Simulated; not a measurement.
# Simulated STM of Au(110)-(3x1)-Ge surface alloy

Aim: Tersoff-Hamann images and vacuum spectra of Au(110)-(3x1)-Ge surface alloy.

Calculated with an electronic-structure code; plane-wave DFT, PBE-D3(BJ), built-in PAW, in the first sound run; inputs show where later runs differ.

Most raw output is cut from this account.

## 1. Set-up

The cell holds 15 atoms: 14 Au and 1 Ge. Its edges and angles: a = 4.080 Å, b = 8.655 Å, c = 23.070 Å, α = 90.0°, β = 90.0°, γ = 90.0°. Vacuum lies along c.

Structure file:

```cif
data_structure
_symmetry_space_group_name_H-M 'P 1'
_symmetry_Int_Tables_number 1
_cell_length_a 4.0800
_cell_length_b 8.6550
_cell_length_c 23.0700
_cell_angle_alpha 90.000
_cell_angle_beta 90.000
_cell_angle_gamma 90.000
_cell_volume 814.66
loop_
_atom_site_label
_atom_site_type_symbol
_atom_site_fract_x
_atom_site_fract_y
_atom_site_fract_z
_atom_site_occupancy
Au1 Au 0.00000 0.00000 0.36844 1
Au2 Au 0.00000 0.33333 0.36844 1
Au3 Au 0.00000 0.66667 0.36844 1
Au4 Au 0.50000 0.16667 0.43097 1
Au5 Au 0.50000 0.50000 0.43097 1
Au6 Au 0.50000 0.83333 0.43097 1
Au7 Au 0.00000 0.00000 0.49350 1
Au8 Au 0.00000 0.33333 0.49350 1
Au9 Au 0.00000 0.66667 0.49350 1
Au10 Au 0.50000 0.16667 0.55603 1
Au11 Au 0.50000 0.50000 0.55603 1
Au12 Au 0.50000 0.83333 0.55603 1
Au13 Au 0.00000 0.00000 0.61855 1
Au14 Au 0.00000 0.33333 0.61855 1
Ge15 Ge 0.00000 0.66667 0.63156 1
```

## 2. Relaxation

The structure is relaxed first, because levels and dipoles at a surface follow the positions of the outer atoms.

Input file input.yaml:

```yaml
crystal:
  lattice:
    - [4.08, 0.0, 0.0]
    - [0.0, 8.6549870017, 0.0]
    - [0.0, 0.0, 23.0699913345]
  atoms:
    - { symbol: Au, position: [0.0, 0.0, 0.3684440049] }
    - { symbol: Au, position: [0.0, 0.33333333, 0.3684440049] }
    - { symbol: Au, position: [0.0, 0.66666667, 0.3684440049] }
    - { symbol: Au, position: [0.5, 0.16666667, 0.4309710259] }
    - { symbol: Au, position: [0.5, 0.5, 0.4309710259] }
    - { symbol: Au, position: [0.5, 0.83333333, 0.4309710259] }
    - { symbol: Au, position: [0.0, 0.0, 0.493498047] }
    - { symbol: Au, position: [0.0, 0.33333333, 0.493498047] }
    - { symbol: Au, position: [0.0, 0.66666667, 0.493498047] }
    - { symbol: Au, position: [0.5, 0.16666667, 0.556025068] }
    - { symbol: Au, position: [0.5, 0.5, 0.556025068] }
    - { symbol: Au, position: [0.5, 0.83333333, 0.556025068] }
    - { symbol: Au, position: [0.0, 0.0, 0.6185520891] }
    - { symbol: Au, position: [0.0, 0.33333333, 0.6185520891] }
    - { symbol: Ge, position: [0.0, 0.66666667, 0.6315559951] }
kpoints:
  mp_grid: { grid: [7, 4, 1] }
hamiltonian:
  xc: pbe
  dispersion: d3bj
scf:
  occupations: { method: fermi_dirac, width: 0.1 }
  convergence: { dr2_threshold: 1.0e-08 }
efield:
  axis: 3
  dipole_correction: true
  ramp_position: 0.97
  ramp_width: 0.06
relax:
  f_tol: 0.015
  max_steps: 90
  constraints: [{ sites: [0, 1, 2, 3, 4, 5] }]
output:
  write_potential: true
  write_density: true
  volumetric_format: npy
```

Started as:

```
$ dft run input.yaml --threads 8 --pin off --max-ram 12288MiB --backend cpu --events-out ev --progress --plain --runs-dir out
```

Wall time 2.2 min (8 threads of Arm Neoverse V1, shared host); peak memory 5.1 GiB.

Step by step:

```csv
step,energy less that of the first step (eV),largest force component (eV/Å)
1,0.0000,0.8885
2,-0.2979,0.3994
3,-0.3436,0.1604
4,-0.3509,0.0257
5,-0.3513,0.0049
```

The run keeps the 4 symmetry operations that it works with, so distortions that break them were not tested.

The atoms that moved most (Å):

```csv
atom,dx,dy,dz,length
Ge15,0.000,0.000,-0.339,0.339
Au11,0.000,0.013,0.201,0.202
Au12,0.000,-0.013,0.201,0.202
Au10,0.000,0.000,0.117,0.117
Au9,0.000,0.000,0.078,0.078
Au13,0.000,0.012,0.029,0.031
Au14,0.000,-0.012,0.029,0.031
Au8,0.000,0.011,0.027,0.029
```

Final coordinates:

```cif
data_structure
_symmetry_space_group_name_H-M 'P 1'
_symmetry_Int_Tables_number 1
_cell_length_a 4.0800
_cell_length_b 8.6550
_cell_length_c 23.0700
_cell_angle_alpha 90.000
_cell_angle_beta 90.000
_cell_angle_gamma 90.000
_cell_volume 814.66
loop_
_atom_site_label
_atom_site_type_symbol
_atom_site_fract_x
_atom_site_fract_y
_atom_site_fract_z
_atom_site_occupancy
Au1 Au 0.00000 0.00000 0.36844 1
Au2 Au 0.00000 0.33333 0.36844 1
Au3 Au 0.00000 0.66667 0.36844 1
Au4 Au 0.50000 0.16667 0.43097 1
Au5 Au 0.50000 0.50000 0.43097 1
Au6 Au 0.50000 0.83333 0.43097 1
Au7 Au 0.00000 0.99875 0.49468 1
Au8 Au 0.00000 0.33458 0.49468 1
Au9 Au 0.00000 0.66667 0.49690 1
Au10 Au 0.50000 0.16667 0.56112 1
Au11 Au 0.50000 0.50149 0.56475 1
Au12 Au 0.50000 0.83185 0.56475 1
Au13 Au 0.00000 0.00141 0.61981 1
Au14 Au 0.00000 0.33193 0.61981 1
Ge15 Ge 0.00000 0.66667 0.61685 1
```

This step gave:

```yaml
energy_at_zero_smearing: -188388.2780 eV
work_function_upper_face: 4.692 eV
work_function_lower_face: 4.943 eV
dipole_along_the_normal: 0.04912 e·Å
step_between_the_vacuum_levels: -0.2517 eV
```

The relaxation took 5 steps and lowered the energy by 0.35 eV; the largest force on the free atoms ends at 0.0049 eV/Å.

The work function of the upper face is 4.69 eV.

## 3. Band densities for the images

This step: plane-wave DFT, PBE-D3(BJ), built-in PAW; Tersoff-Hamann images.

In the Tersoff-Hamann model the current follows the density of the states between the Fermi level and the bias, at the tip's place. That density is a faint tail, so the mesh is dense, empty bands are added and converged tightly, and narrow windows give the spectrum.

Input file input.yaml:

```yaml
crystal:
  lattice:
    - [4.08, 0.0, 0.0]
    - [0.0, 8.6549870017, 0.0]
    - [0.0, 0.0, 23.0699913345]
  atoms:
    - { symbol: Au, position: [0.0, 1.7e-09, 0.3684440049] }
    - { symbol: Au, position: [0.0, 0.3333333317, 0.3684440049] }
    - { symbol: Au, position: [0.0, 0.6666666667, 0.3684440049] }
    - { symbol: Au, position: [0.5, 0.1666666667, 0.4309710259] }
    - { symbol: Au, position: [0.5, 0.5000000017, 0.4309710259] }
    - { symbol: Au, position: [0.5, 0.8333333317, 0.4309710259] }
    - { symbol: Au, position: [0.0, -0.0012486744, 0.494677664] }
    - { symbol: Au, position: [0.0, 0.3345820078, 0.494677664] }
    - { symbol: Au, position: [0.0, 0.6666666667, 0.4968981106] }
    - { symbol: Au, position: [0.5, 0.1666666667, 0.5611168653] }
    - { symbol: Au, position: [0.5, 0.5014864133, 0.5647476925] }
    - { symbol: Au, position: [0.5, 0.83184692, 0.5647476925] }
    - { symbol: Au, position: [0.0, 0.0014065316, 0.6198096772] }
    - { symbol: Au, position: [0.0, 0.3319268017, 0.6198096772] }
    - { symbol: Ge, position: [0.0, 0.6666666667, 0.6168546527] }
kpoints:
  mp_grid: { grid: [14, 8, 1] }
hamiltonian:
  xc: pbe
  dispersion: d3bj
scf:
  occupations: { method: fermi_dirac, width: 0.05 }
  convergence: { dr2_threshold: 1.0e-09 }
  n_extra_bands: 30
efield:
  axis: 3
  dipole_correction: true
  ramp_position: 0.97
  ramp_width: 0.06
output:
  band_densities:
    - { e_range: [-0.3, 0] }
    - { e_range: [-1.0, 0] }
    - { e_range: [-2.0, 0] }
    - { e_range: [0, 0.3] }
    - { e_range: [0, 1.0] }
    - { e_range: [0, 2.0] }
    - { e_range: [-2.0, -1.8] }
    - { e_range: [-1.8, -1.6] }
    - { e_range: [-1.6, -1.4] }
    - { e_range: [-1.4, -1.2] }
    - { e_range: [-1.2, -1.0] }
    - { e_range: [-1.0, -0.8] }
    - { e_range: [-0.8, -0.6] }
    - { e_range: [-0.6, -0.4] }
    - { e_range: [-0.4, -0.2] }
    - { e_range: [-0.2, 0.0] }
    - { e_range: [0.0, 0.2] }
    - { e_range: [0.2, 0.4] }
    - { e_range: [0.4, 0.6] }
    - { e_range: [0.6, 0.8] }
    - { e_range: [0.8, 1.0] }
    - { e_range: [1.0, 1.2] }
    - { e_range: [1.2, 1.4] }
    - { e_range: [1.4, 1.6] }
    - { e_range: [1.6, 1.8] }
    - { e_range: [1.8, 2.0] }
  band_residual_tolerance: 0.0001
  dos: { projected: true, e_range: [-5, 4] }
  write_potential: true
  write_density: true
  volumetric_format: npy
```

Elapsed: 2.6 min, on 8 threads; peak memory 8.4 GiB; 20 min of CPU time.

Numbers from this step:

```yaml
energy_at_zero_smearing: -188388.2601 eV
work_function_upper_face: 4.652 eV
work_function_lower_face: 4.917 eV
dipole_along_the_normal: 0.05173 e·Å
decay_constant_at_minus_0p3_v: 1.225 Å⁻¹
decay_constant_at_minus_1_v: 1.265 Å⁻¹
decay_constant_at_minus_2_v: 1.281 Å⁻¹
decay_constant_at_plus_0p3_v: 1.102 Å⁻¹
decay_constant_at_plus_1_v: 1.091 Å⁻¹
decay_constant_at_plus_2_v: 1.046 Å⁻¹
step_between_the_vacuum_levels: -0.2651 eV
```

Tip height over the top atom over a1 and a2. Constant current at the density 2.941e-04 e/Å^3, sample bias +2 V.

Ten even steps from '0' (3.15 Å) to '9' (3.73 Å), each cell a mean:
```
999888776554332223345567788899
888877665443222122234456677888
777766554432111011123445566777
666655543321100000112334555666
666555443221000000012234455566
666555443221100000112234455566
666555443321100000112334455566
666555443321100000112334455566
666555443221000000012234455566
666555443221000000012234455566
666665543321100000112334556666
777766654432211111223445666777
888877665543222122234556677888
999888776554332223345567788899
999998877655433333455677889999
999998877655443334455677889999
999998877665443334456677889999
999998877655443334455677889999
999998877655443334455677889999
999998877665443334456677889999
999998877655443334455677889999
999998877655433333455677889999
```
Columns: a1 from 0 to 0.967; rows upwards: a2 from 0 to 0.967.

Tip height over the top atom over a1 and a2. Constant current at the density 1.290e-05 e/Å^3, sample bias -0.3 V.

Values in Å, 12 rows by 16 columns, each cell a mean:
```
3.64 3.62 3.60 3.56 3.51 3.46 3.41 3.37 3.36 3.38 3.43 3.48 3.54 3.58 3.61 3.63
3.62 3.61 3.58 3.54 3.49 3.44 3.39 3.35 3.35 3.37 3.41 3.47 3.52 3.56 3.60 3.61
3.64 3.63 3.60 3.56 3.51 3.44 3.39 3.34 3.33 3.36 3.41 3.47 3.53 3.58 3.62 3.64
3.68 3.67 3.64 3.59 3.54 3.47 3.40 3.35 3.34 3.37 3.43 3.50 3.57 3.62 3.66 3.68
3.67 3.66 3.63 3.58 3.53 3.46 3.40 3.35 3.34 3.37 3.43 3.49 3.55 3.61 3.64 3.67
3.63 3.61 3.59 3.55 3.50 3.44 3.38 3.34 3.33 3.36 3.41 3.46 3.52 3.57 3.60 3.62
3.62 3.61 3.59 3.55 3.50 3.45 3.40 3.36 3.36 3.38 3.42 3.47 3.53 3.57 3.60 3.62
3.64 3.63 3.60 3.56 3.51 3.45 3.40 3.36 3.35 3.37 3.42 3.48 3.53 3.58 3.61 3.63
3.59 3.58 3.55 3.50 3.44 3.37 3.31 3.25 3.24 3.27 3.34 3.41 3.47 3.53 3.56 3.59
3.53 3.51 3.48 3.43 3.36 3.27 3.19 3.12 3.11 3.15 3.23 3.31 3.39 3.45 3.50 3.52
3.55 3.53 3.50 3.45 3.39 3.31 3.23 3.17 3.15 3.19 3.27 3.35 3.42 3.48 3.52 3.54
3.62 3.61 3.58 3.53 3.48 3.41 3.35 3.31 3.30 3.32 3.38 3.44 3.51 3.56 3.59 3.61
```
Columns: a1 from 0 to 0.967; rows upwards: a2 from 0 to 0.967.

Tip height over the top atom over a1 and a2. Constant current at the density 3.658e-05 e/Å^3, sample bias -1 V.

Ten even steps from '0' (3.16 Å) to '9' (3.69 Å), each cell a mean:
```
999988877665544444556677888999
888887766554443334445566778888
777776655443322222334455667777
666665544332211111223344556666
666665544322100000122344556666
777666544321100000112344566677
777766554322100000122345566777
777766554322100000122345566777
777666544321100000112344566677
666665544322100000122344556666
666665544332211111223344556666
777776655443332223334455667777
888887766554443334445566778888
999988877665544444556677888999
999999887765554445556778899999
999998887665544444556678889999
999998877655444444455677889999
999988776655443334455667788999
999988776655443334455667788999
999998877665444444456677889999
999998887665544444556678889999
999999887765554445556778899999
```
Columns: a1 from 0 to 0.967; rows upwards: a2 from 0 to 0.967.

Tip height over the top atom over a1 and a2. Constant current at the density 6.722e-05 e/Å^3, sample bias -2 V.

Ten even steps from '0' (3.13 Å) to '9' (3.70 Å), each cell a mean:
```
999988877666555555566677888999
888887776655444444455667778888
777776665544333333344556667777
666665544332221112223344556666
666655543322110001122334555666
666655543321100000112334555666
666665544321100000112344556666
666665544321100000112344556666
666655543321100000112334555666
666655543322110001122334555666
666665554332221112223345556666
777776665544333333344556667777
888887776655444444455667778888
999998877766555555566777889999
999999887766655555666778899999
999999887766555555566778899999
999998877766555455566777889999
999988877665544444556677888999
999988877665544444556677888999
999998887766555455566778889999
999999887766555555566778899999
999999887766655555666778899999
```
Columns: a1 from 0 to 0.967; rows upwards: a2 from 0 to 0.967.

Density over a1 and a2. Constant height 3.5 Å over the top atom, sample bias +1 V.

Ten even steps from '0' (0.61 × 1e-4 e/Å³) to '9' (1.37 × 1e-4 e/Å³), each cell a mean:
```
999887654322110001122345678899
988876654322110001122345667888
888776544321100000112344567788
887766543321100000112334566778
888776544321110001112344567788
998876654322111011122345667889
999887654332111111123345678899
999887654332111111123345678899
998876654322111011122345667889
888776544321110001112344567788
887766543321100000112334566778
888776544321110001112344567788
998876654322110001122345667889
999887654322110001122345678899
999987654322110001122345678999
999887654321100000112345678899
998876544321000000012344567889
888776543221000000012234567788
888776543221000000012234567788
998876554321100000112345567889
999887654321100000112345678899
999987654322110001122345678999
```
Columns: a1 from 0 to 0.967; rows upwards: a2 from 0 to 0.967.

The local density of states 4 A over the top atom by energy, zero at the Fermi level; values in e/(Å³ eV):

```csv
energy (eV),mean over the cell,over Ge (atom 15),over Au (atom 13)
-1.90,6.4e-6,9.5e-6,1.0e-5
-1.70,7.1e-6,9.1e-6,9.8e-6
-1.50,5.6e-6,6.6e-6,8.2e-6
-1.30,4.1e-6,3.2e-6,6.5e-6
-1.10,1.9e-5,4.6e-6,3.3e-5
-0.90,1.5e-5,5.5e-6,2.6e-5
-0.70,6.7e-6,5.1e-6,1.1e-5
-0.50,6.2e-6,7.4e-6,1.1e-5
-0.30,1.0e-5,1.6e-5,1.3e-5
-0.10,1.3e-5,2.1e-5,1.8e-5
0.10,2.8e-5,4.4e-5,3.1e-5
0.30,3.7e-5,5.1e-5,4.4e-5
0.50,4.4e-5,4.9e-5,6.0e-5
0.70,2.2e-5,4.1e-5,2.5e-5
0.90,3.4e-5,2.7e-5,5.6e-5
1.10,9.4e-5,4.9e-5,1.6e-4
1.30,8.3e-5,6.0e-5,1.4e-4
1.50,8.1e-5,6.7e-5,1.4e-4
1.70,5.2e-5,4.8e-5,8.2e-5
1.90,4.3e-5,5.8e-5,5.5e-5
```

States from -2 to 0 eV. Planar mean of the window's density against height over the top atom:

```csv
height over the top atom (Å),planar mean of the window's density (e/Å³)
1.50,0.00885
1.75,0.00502
2.00,0.00277
2.25,0.00151
2.50,8.2e-4
2.75,4.4e-4
3.00,2.4e-4
3.25,1.3e-4
3.50,6.7e-5
3.75,3.6e-5
4.00,1.9e-5
4.25,9.8e-6
4.50,5.2e-6
4.75,2.7e-6
5.00,1.4e-6
5.25,7.4e-7
5.50,3.9e-7
5.75,2.1e-7
6.00,1.1e-7
6.25,5.7e-8
6.50,3.0e-8
6.75,1.6e-8
7.00,8.4e-9
```

Projected DOS per atom over height of the atomic layer and energy from the Fermi level. Layers: Au3 Au3 Au3 Au3 GeAu2 from below.

Ten even steps from '0' (0.11 states/eV) to '9' (3.54 states/eV), each cell a mean:
```
00000
00000
00000
00000
00000
00000
00001
00000
00001
00000
00000
00000
00000
11101
97533
96456
85555
85656
64544
76765
55553
58584
```
Columns: height of the atomic layer (Å) from 8.5 to 14.3 (not evenly spaced); rows upwards: energy from the Fermi level (eV) from -4.97 to 3.92.

Band density in the cb plane at fractional x = 0.000, with atoms of Au and Ge within 0.2 Å of it.

Values in units of 1e-2 Å⁻³, 12 rows by 16 columns, each cell a mean:
```
0.0 0.4 1.0 1.3 0.2 1.0 1.2 0.2 1.2 1.0 0.2 0.0 0.0 0.0 0.0 0.0
0.0 0.2 0.5 0.4 0.2 0.4 0.3 0.2 0.3 0.4 0.1 0.0 0.0 0.0 0.0 0.0
0.0 0.2 0.6 0.4 0.2 0.4 0.4 0.4 0.9 1.1 0.2 0.0 0.0 0.0 0.0 0.0
0.0 0.4 1.1 1.2 0.2 1.3 1.7 0.6 0.6 1.6 0.5 0.0 0.0 0.0 0.0 0.0
0.0 0.3 0.9 0.9 0.2 1.0 1.2 0.6 0.8 1.6 0.4 0.0 0.0 0.0 0.0 0.0
0.0 0.2 0.5 0.4 0.2 0.3 0.4 0.3 0.7 0.8 0.2 0.0 0.0 0.0 0.0 0.0
0.0 0.3 0.6 0.5 0.2 0.4 0.4 0.2 0.3 0.4 0.2 0.0 0.0 0.0 0.0 0.0
0.0 0.4 1.3 1.6 0.2 1.4 1.4 0.2 1.7 1.2 0.3 0.0 0.0 0.0 0.0 0.0
0.0 0.4 1.2 1.0 0.2 1.0 0.8 0.2 1.3 0.9 0.3 0.0 0.0 0.0 0.0 0.0
0.0 0.2 0.5 0.3 0.1 0.3 0.2 0.2 0.4 0.5 0.1 0.0 0.0 0.0 0.0 0.0
0.0 0.2 0.6 0.4 0.1 0.4 0.3 0.2 0.5 0.5 0.2 0.0 0.0 0.0 0.0 0.0
0.0 0.4 1.4 1.3 0.2 1.3 1.2 0.2 1.8 1.1 0.3 0.0 0.0 0.0 0.0 0.0
```
Columns run along c (16.0 Å, from fractional 0.24 to 0.94 of the cell), rows up along b (8.7 Å). Atoms in or near the plane, at fractional coordinates: Au at (0.37, 0.00), Au at (0.37, 0.33), Au at (0.37, 0.67), Au at (0.49, 0.00), Au at (0.49, 0.33), Au at (0.50, 0.67), Au at (0.62, 0.00), Au at (0.62, 0.33), Ge at (0.62, 0.67).

Band density in the cb plane at fractional x = 0.000, with atoms of Au and Ge within 0.2 Å of it.

Ten even steps from '0' (-0.01 Å⁻³) to '9' (0.14 Å⁻³), each cell a mean:
```
00001224732001347531002574321000000000000000
00001112311001123210001132210000000000000000
00000111110000111110000111110000000000000000
00000011110000001100001111100000000000000000
00000011110000011111111222110000000000000000
00000112210000123211111233311000000000000000
00000112420000136511111113421000000000000000
00000113620000149721111102421000000000000000
00000112420000136411111113421000000000000000
00000111210000112211111233210000000000000000
00000011110000011110011122110000000000000000
00000011110000001000001111100000000000000000
00000111110000111110000111110000000000000000
00001113421001124321001243210000000000000000
00001234842001358541003584321000000000000000
00001234942001457431013684321000000000000000
00001223521001234211002442211000000000000000
00001111210000111110001111110000000000000000
00000111110000000000000111110000000000000000
00000111110000010000001111110000000000000000
00001111210000112110001221110000000000000000
00001223621001235221012452211000000000000000
00001335953001468541013694321000000000000000
```
Columns run along c (16.0 Å, from fractional 0.24 to 0.94 of the cell), rows up along b (8.7 Å). Atoms in or near the plane, at fractional coordinates: Au at (0.37, 0.00), Au at (0.37, 0.33), Au at (0.37, 0.67), Au at (0.49, 0.00), Au at (0.49, 0.33), Au at (0.50, 0.67), Au at (0.62, 0.00), Au at (0.62, 0.33), Ge at (0.62, 0.67).

(Continued in part 2 of 2.)

[Logs are printed without paths, hosts, clocks, repeated set-up lines and the standing remarks that a program may print on its own settings, such as how far it seeks lower states.]

[Hosts, paths, dates, database ids (printed as entryN), source tags and the programs' standing remarks are cut or masked in the printed files.]
